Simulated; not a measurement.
# Lattice dynamics of HgO (model cell, started as CsCl type), part 2 of 2

Wanted: phonon frequencies of HgO (model cell, started as CsCl type) and what follows from them.

DFT PBEsol, scalar-relativistic, plane waves, PAW.

So far. Step 4 (Tight relaxation): The forces vanish by symmetry and the pressure is 0.000 GPa, within the tolerances set. The cell now holds 13.01 Å³/atom. Step 5 (Linear response at the zone centre): Before it was imposed, the acoustic sum rule was missed by 5.9e-5 eV/Å². Small misses are needed for a sound result but don't prove that mesh and cutoff are converged. The lowest optical mode is real, 84.5 cm⁻¹. The relaxed cell has a = 2.963 Å (conventional setting).

The structure was built from a prototype and need not be the compound's stable phase.

## 6. Response at finite wavevector

Stability and thermal properties need the whole zone. Linear response on a 4×4×4 q mesh gives force constants as far as a supercell of that size would.

input.yaml

```yaml
crystal:
  lattice:
    - [2.9628821257, 0.0, 0.0]
    - [0.0, 2.9628821257, 0.0]
    - [0.0, 0.0, 2.9628821257]
  atoms:
    - { symbol: Hg, position: [0.0, 0.0, 0.0] }
    - { symbol: O, position: [0.5, 0.5, 0.5] }
kpoints:
  mp_grid: { grid: [12, 12, 12] }
hamiltonian:
  xc: pbesol
scf:
  occupations: { method: methfessel_paxton, width: 0.15 }
output:
  eigenvalues: true
phonons:
  method: dfpt
  qmesh: [4, 4, 4]
  temperatures: { t_max: 1000, t_step: 50 }
  qpath:
    path:
      - [[0.0, 0.0, 0.0], [0.0, 0.5, 0.0], [0.5, 0.5, 0.0], [0.0, 0.0, 0.0], [0.5, 0.5, 0.5], [0.0, 0.5, 0.0]]
      - [[0.5, 0.5, 0.5], [0.5, 0.5, 0.0]]
    npoints: 10
```

Run with:

```
$ dft run input.yaml --threads 4 --pin off --max-ram 7168MiB --backend cpu --events-out ev --progress --plain --runs-dir out
```

Numbers of over 12 decimals in the logs are rounded to 6 here.

The log of the run:

```text
[...]
Crystal: 2 atoms, lattice volume = 26.010 Å³
Basis set: ecut = 420 eV, 485 PW (Γ), exchange–correlation on 40×40×40 points (8 copies of the dense FFT grid, shifted against one another)
Bands: 17, of which v1, the nominal top of the filled ones, is band 13 counted from 1 (12 counted from 0)
Symmetry: 48 space group operations
k-points: 84 of 1728
[...]
SCF iter   1: F=—  HF=-14226.157588 eV  |F-HF|=—  |Δ(HF+E_count)|=         —  Δρ=8.76e-3  dr2=1.43e-2  ethr=1.77e-3  ⟨swp⟩=4.4  Hψ=5991  notcnv=0
[...]
SCF iter   7: F=-14226.153958 eV  HF=-14226.153958 eV  |F-HF|=7.28e-12  |Δ(HF+E_count)|=  9.09e-11  S|Δr|=    0.00e0  Δρ=1.14e-7  dr2=1.87e-12  ethr=1.00e-12  ⟨swp⟩=4.0  Hψ=6642  notcnv=0
[...]
SCF 1 converged in 7 iterations: F = -14226.153958 eV  dr2 = 1.87e-12
[...]
SCF iter   1: F=—  HF=-14226.153956 eV  |F-HF|=—  |Δ(HF+E_count)|=         —  Δρ=1.88e-7  dr2=6.43e-12  ethr=1.46e-8  ⟨swp⟩=3.0  Hψ=10024  notcnv=0
eigensolver tolerance schedule: the retry pair's looser diagonalisation over-reported the residual by 592216.26 of it (diagonalisation noise at an unbounded share of the residual, at the tolerance the schedule requests for it); recorded, not acted on — ethr = c·dr2/N_el stays at c = 1.0e-1
[...]
SCF iter   2: F=—  HF=-14226.153958 eV  |F-HF|=—  |Δ(HF+E_count)|=   2.39e-6  S|Δr|=    0.00e0  Δρ=6.93e-8  dr2=3.80e-13  ethr=1.00e-12  ⟨swp⟩=5.9  Hψ=5928  notcnv=0
SCF iter   3: F=-14226.153958 eV  HF=-14226.153958 eV  |F-HF|=5.46e-12  |Δ(HF+E_count)|=  1.09e-11  S|Δr|=    0.00e0  Δρ=3.23e-8  dr2=6.78e-14  ethr=1.00e-12  ⟨swp⟩=1.0  Hψ=3193  notcnv=0
SCF 2 converged in 3 iterations: F = -14226.153958 eV  dr2 = 6.78e-14
phonons: the bands overlap, so this run is a metal and interpolates without the dipole-dipole term. If the crystal is really an insulator or semiconductor, its LO-TO splitting is missing
NSCF: frozen V_eff on 84 k-points
[...]
DFPT response loops at q = (0, 0, 0) (fractional): preconditioner auto → Kerker (q_TF=auto, 2.728 Å⁻¹) (partly filled bands, converged f_vac=0.000); β = 1.00, the filter's whole step (`scf.mixing.beta` (0.50) is not read by the response loops under this deck's `scf.mixing.preconditioner`; to damp them name `kerker` or `kerker_dos`, under which they read `scf.mixing.beta`, and type it under 1.00, their step now; both keys bind the ground state too); Broyden in place of MSR1
[...]
SCF converged after 7 iterations
[...]
Free energy (F): -14226.153958 eV
[...]
Internal energy: -14226.155674 eV  (E = F + TS)
E sigma→0 (E₀):  -14226.154387 eV
Entropy (-TS):   0.001716 eV (0.858 meV/atom)
Fermi energy:    14.775354 eV
[...]
--- Band table (eV; the first three rows and the last of 84) ---
  k-point 0: bands = [... 9 lower, 10.0030, 11.3613, 13.4017, 13.4017, 13.4017, 29.9959, 29.9959, 30.0337]
  k-point 1: bands = [... 9 lower, 10.0083, 11.0237, 13.5222, 13.5222, 13.7917, 28.3634, 29.8594, 29.9881]
  k-point 2: bands = [... 9 lower, 10.0228, 10.5238, 13.8244, 13.8244, 14.5536, 26.4578, 29.4937, 29.8278]
  k-point 83: bands = [... 9 lower, 10.6810, 14.5765, 14.5765, 14.5765, 20.0813, 20.0813, 20.0813, 20.8682]
--- Phonons (Γ-DFPT): 2 representative perturbations + reference (Σ response iterations 6) ---
  ASR residual: 6.352e-5 → 0.000e0 eV/Å²; symmetrization residual: 2.646e-6 eV/Å²
  ASR residual per site (eV/Å²): 6.35e-5 2.86e-5
  Γ frequencies (cm⁻¹): 0.00 0.00 0.00 84.46 84.46 84.46
--- Phonons (arbitrary-q DFPT): 10 irreducible q on the 4×4×4 mesh ---
  q = [0.0000, 0.0000, 0.0000] (star 1, of the zone-centre solve; hermiticity 1.36e-5, symmetrization 3.76e-11): -0.00 0.00 0.00 84.46 84.46 84.46
  q = [0.0000, 0.0000, 0.2500] (star 6, 4 solved perturbations in 1848 linear systems a pass and spin channel, the states on 588 of 1728 k-point pairs; hermiticity 5.00e-7, symmetrization 1.16e-13): -145.84 -145.84 8.60 8.60 99.92 309.34
[...]
q = [0.0000, 0.2500, -0.5000] (star 12, 6 solved perturbations on 588 of 1728 k-point pairs; hermiticity 4.81e-7, symmetrization 4.10e-8): -240.39 -43.02 70.82 118.18 188.82 342.12
[...]
sum rule: each row above includes the acoustic sum rule's correction from the zone centre's row sums; it moved no ω² by more than (0.70 cm⁻¹)²
  mesh force constants: q→R imaginary residual 2.07e-18; ASR residual 6.352e-5 → 0.000e0 eV/Å²; symmetrization residual 3.553e-15 eV/Å²
  interpolated dispersion: 62 rows × 6 modes
  density of states and harmonic sums: on the 24×24×24 q-mesh, interpolated from the force constants of a 4×4×4 supercell (no non-analytic term)
  largest difference from the sums on the solved wave vectors: F 3.68e-2 eV, S 4.30e-5 and C_V 1.57e-5 eV/K
  zero-point energy: 0.041749 eV/cell   skipped modes (ω ≤ 0): 675, of them read as no rigid motion or as one in doubt: 672 (1.474e0 modes/cell left out, lowest -241.38 cm⁻¹)   left out of the sums: 2.46e-1 of the cell's modes: C_V's classical limit lies that fraction below 3 k_B per atom; for a crystal, a wire or a layer, F and S can be off by more, and a phonons.interpolated_qmesh denser along its periods is the remedy for the sampling
```

Elapsed: 95 s, on 4 threads of Intel Xeon 6975P-C (Granite Rapids), shared host; peak memory 1.3 GiB.

This step gave:

* sum-rule residual before enforcement: 6.35e-5 eV/Å²
* lowest frequency on the path: -241.4 cm⁻¹
* highest frequency on the path or at a solved wavevector: 371.1 cm⁻¹
* lowest mode on the q mesh (acoustic modes at Γ apart): -240.4 cm⁻¹

Frequencies (cm⁻¹) solved at each irreducible wavevector; negative means imaginary. Frequencies by wavevector, by row:

```
q in reciprocal lattice units  star  mode 1  mode 2  mode 3  mode 4  mode 5  mode 6
                        0 0 0     1       0       0       0    84.5    84.5    84.5
                     0 0 0.25     6  -145.8  -145.8     8.6     8.6    99.9   309.3
                     0 0 -0.5     3  -232.4  -232.4   -20.9   -20.9     140   371.1
                  0 0.25 0.25    12  -196.5   -29.9    70.6    94.9   230.1   282.2
                  0 0.25 -0.5    12  -240.4     -43    70.8   118.2   188.8   342.1
                  0 -0.5 -0.5     3  -240.4     -56    97.4    97.4   304.7   304.7
               0.25 0.25 0.25     8    66.8    66.8      87   157.1   157.1     267
               0.25 0.25 -0.5    12   -88.7      63    67.3   106.3   172.7   310.9
               0.25 -0.5 -0.5     6  -116.2    59.1    97.3    97.3   260.4   260.4
               -0.5 -0.5 -0.5     1      98      98      98   190.9   190.9   190.9
```

Interpolated from a 4×4×4 q mesh. Phonon branches along the path, in cm⁻¹:

```
    point  branch 1  branch 2  branch 3  branch 4  branch 5  branch 6
        Γ         0         0         0        84        84        84
  halfway      -146      -146         9         9       100       309
        X      -232      -232       -21       -21       140       371
  halfway      -240       -43        71       118       189       342
        M      -240       -56        97        97       305       305
  halfway      -196       -30        71        95       230       282
        Γ         0         0         0        84        84        84
  halfway        67        67        87       157       157       267
        R        98        98        98       191       191       191
  halfway       -89        63        67       106       173       311
        X      -232      -232       -21       -21       140       371
jump to R        98        98        98       191       191       191
  halfway      -116        59        97        97       260       260
        M      -240       -56        97        97       305       305
```

The phonon branches as a text plot (rows in cm⁻¹):

```
    358 |     ******                                  ****
    333 |    *      **                               *
    307 |   *         *******                       *          **
    282 |            **  **  *                     *          *
    256 |                  ** *        *****      *          *
    231 |  *        *        *              *    *         **
    205 |                     **     **      *  ****      *
    180 |                      *           ******   *     *
    154 | *                     *   *  ****      *
    129 |     ******            *    **           *  ***** *
    103 |*  **     ***********   * **       **********    *******
     78 |* *        **    ****** **  *******      ***      **
     52 | *       **          ***   ****           ****      *
     27 |* *                    ** **                 **    *
      1 |*  **                 *  *
    -24 | *   *****          **  *                      **    *
    -50 |          **********   *                              **
    -76 |  *                                          *
   -101 |                                           *
   -127 |         *            *                             *
   -152 |   *                 *                      *
   -178 |    *                                        **
   -203 |     *              *                         *      *
   -229 |      **************                           **     **
         Γ      X      M          Γ            R        X|R     M
```

Tetrahedra on a 24×24×24 mesh, mean over bins of 5 cm-1. Interpolated from a 4×4×4 q mesh. The phonon density of states by wavenumber; read off at these points:

```
wavenumber (cm⁻¹)  phonon density of states (1/cm⁻¹/cell)
           -240.0                                 0.00489
           -227.5                                  0.0094
           -220.0                                 0.00838
           -200.0                                 0.00705
           -180.0                                 0.00607
           -160.0                                 0.00539
           -140.0                                 0.00452
           -120.0                                 0.00384
           -100.0                                 0.00318
            -80.0                                 0.00267
            -60.0                                 0.00264
            -40.0                                  0.0112
            -37.5                                  0.0117
            -20.0                                  0.0107
              0.0                                 0.00762
             20.0                                  0.0111
             40.0                                  0.0166
             60.0                                  0.0210
             80.0                                  0.0273
             97.5                                  0.0488
            100.0                                  0.0487
            120.0                                  0.0122
            140.0                                 0.00536
            160.0                                 0.00413
            180.0                                 0.00485
            200.0                                 0.00838
            220.0                                 0.00686
            240.0                                 0.00692
            260.0                                 0.00791
            280.0                                  0.0107
            300.0                                  0.0131
            307.5                                  0.0143
            320.0                                 0.00952
            340.0                                 0.00708
            360.0                                 0.00457
```

The partial phonon density of states has structure finer than the step of the table below, so its rows give means over 25 cm⁻¹, whole bins alone (the curve runs from -251 to 392 cm⁻¹). Peaks (cm⁻¹: height): Hg -32.7: 0.0110, 96.7: 0.0432; O -230.9: 0.00902, -77.2: 0.00375, 201.9: 0.00852, 303.0: 0.0134.

Phonopy on the run's constants, 19x19x19 mesh, Gaussian sigma 4.6 cm-1. Interpolated from a 4×4×4 q mesh. Table of partial phonon density of states by wavenumber; means over each step; values in 1/cm⁻¹/cell:

```
wavenumber (cm⁻¹)       Hg        O
             -225        0  0.00850
             -200        0  0.00688
             -175   2.3e-6  0.00617
             -150   1.1e-5  0.00490
             -125   2.2e-5  0.00377
             -100   4.2e-5  0.00327
              -75   1.8e-4  0.00302
              -50  0.00540  0.00193
              -25   0.0103   6.8e-4
                0  0.00480   1.6e-4
               25   0.0123   9.9e-4
               50   0.0178  0.00118
               75   0.0236  0.00205
              100   0.0347  0.00317
              125  0.00945  0.00379
              150   5.8e-4  0.00374
              175   1.2e-4  0.00450
              200   1.3e-4  0.00717
              225   1.1e-4  0.00680
              250   1.0e-4  0.00753
              275   1.0e-4  0.00983
              300   1.0e-4   0.0123
              325   5.6e-5  0.00895
              350   2.6e-5  0.00594
              375   3.1e-6  0.00117
```

Second derivatives of the energy by pair, one row for each kind of neighbour of each atom listed. Each entry sums the pair over the periodic images of the supercell that the q mesh stands for, and in a polar crystal it holds the long-range dipole part too. Force constants by pair, by row:

```
atom  neighbour  distance (Å)  third of the trace (eV/Å²)  along the pair's line (eV/Å²)
 Hg1     itself             0                       4.386                              –
 Hg1          O         2.566                     -0.1844                        -0.5026
 Hg1         Hg         2.963                        -0.4                         -2.455
 Hg1         Hg          4.19                     -0.0274                        -0.2818
 Hg1          O         4.913                      0.0327                          0.186
 Hg1         Hg         5.132                     -0.1014                        -0.2819
 Hg1         Hg         5.926                       0.002                        -0.1418
 Hg1          O         6.457                      0.0109                         0.0397
 Hg1         Hg         6.625                     -0.0017                        -0.0392
  O2     itself             0                       1.909                              –
  O2         Hg         2.566                     -0.1844                        -0.5026
  O2          O         2.963                     -0.1711                         -1.936
  O2          O          4.19                     -0.0177                        -0.2905
  O2         Hg         4.913                      0.0327                          0.186
  O2          O         5.132                      0.0599                         0.0956
  O2          O         5.926                      -0.147                        -0.3517
  O2         Hg         6.457                      0.0109                         0.0397
  O2          O         6.625                     -0.0264                        -0.0675
```

Symmetry leaves 10 wavevectors to solve. The lowest mode among them, the acoustic zeros apart, lies at q = (0, -0.5, -0.5) and is imaginary, 240.4i cm⁻¹, so the energy falls along it.

## 7. Isotope substitution

An isotope changes the mass and not the force constants, so no new electronic calculation is needed; the shifts show which modes move this element.

The same force constants with the mass of O changed from 15.999 to 17.999 u (phonopy, no LO-TO term). Both lists are sorted by frequency; levels can cross, so a row need not hold one and the same mode. Modes under 3 cm⁻¹ are left out. Isotope shifts, by row:

```
          q  rank  natural mass (cm⁻¹)  changed mass (cm⁻¹)
      0 0 0     4                84.46                   80
      0 0 0     5                84.46                   80
      0 0 0     6                84.46                   80
   0 0 0.25     1               -145.8               -137.5
   0 0 0.25     2               -145.8               -137.5
   0 0 0.25     3                  8.6                  8.6
   0 0 0.25     4                  8.6                  8.6
   0 0 0.25     5                99.92                 99.8
   0 0 0.25     6                309.3                  292
   0 0 -0.5     1               -232.4               -219.2
   0 0 -0.5     2               -232.4               -219.2
   0 0 -0.5     3               -20.95               -20.95
   0 0 -0.5     4               -20.95               -20.95
   0 0 -0.5     5                  140                  140
   0 0 -0.5     6                371.1                349.9
0 0.25 0.25     1               -196.5               -185.3
0 0.25 0.25     2               -29.94               -29.94
0 0.25 0.25     3                70.61                70.54
0 0.25 0.25     4                94.86                94.82
0 0.25 0.25     5                230.1                217.2
0 0.25 0.25     6                282.2                266.2
```

A mode of this element alone would shift by -5.72 %. The highest zone-centre frequency without the field goes from 84.5 to 80.0 cm⁻¹ (-5.3 %). The product of the frequency ratios over all optical modes at Γ is 0.850; the product rule, (m/m′)^(3k/2) (M′/M)^(3/2) with k = 1 such atoms and M the mass of the cell, gives 0.850.

## 8. Summary of results

```
space group after relaxation (within 0.01 Å)            : Pm-3m
volume per atom                                         : 13.0 Å³
electronic character                                    : no gap on this mesh
highest optical mode at the zone centre (no LO-TO term) : 84.5 cm⁻¹
lowest optical zone-centre mode                         : 84.5 cm⁻¹
lowest mode on the q mesh (acoustic modes at Γ apart)   : -240 cm⁻¹
highest frequency on the path or at a solved wavevector : 371 cm⁻¹
imaginary modes on the 4×4×4 q mesh                     : yes
```

What this shows: Modes are clearly imaginary (beyond 10i cm⁻¹) at 7 of the 10 irreducible wavevectors, most at q = (0, -0.5, -0.5) (240.4i cm⁻¹), so this structure is not a minimum of the energy. The optical modes at Γ form one degenerate level at 84 cm⁻¹. The highest mode in this list at Γ, 84.5 cm⁻¹, is mostly motion of O (93 % of the kinetic energy). With no gap, or one that is small against the smearing, the frequencies hang on the k mesh and the smearing, most of all near Kohn anomalies. Spin-orbit coupling is left out, which can matter for the heavy elements here. The starting cell was built on a prototype and not taken from a measurement, so the phase need not exist. These are harmonic frequencies at zero temperature: anharmonic shifts, linewidths and thermal expansion are left out.

[Logs are printed without paths, hosts, clocks, repeated set-up lines and the standing remarks that a program may print on its own settings, such as how far it seeks lower states.]

[Hosts, paths, dates, database ids (printed as entryN), source tags and the programs' standing remarks are cut or masked in the printed files.]
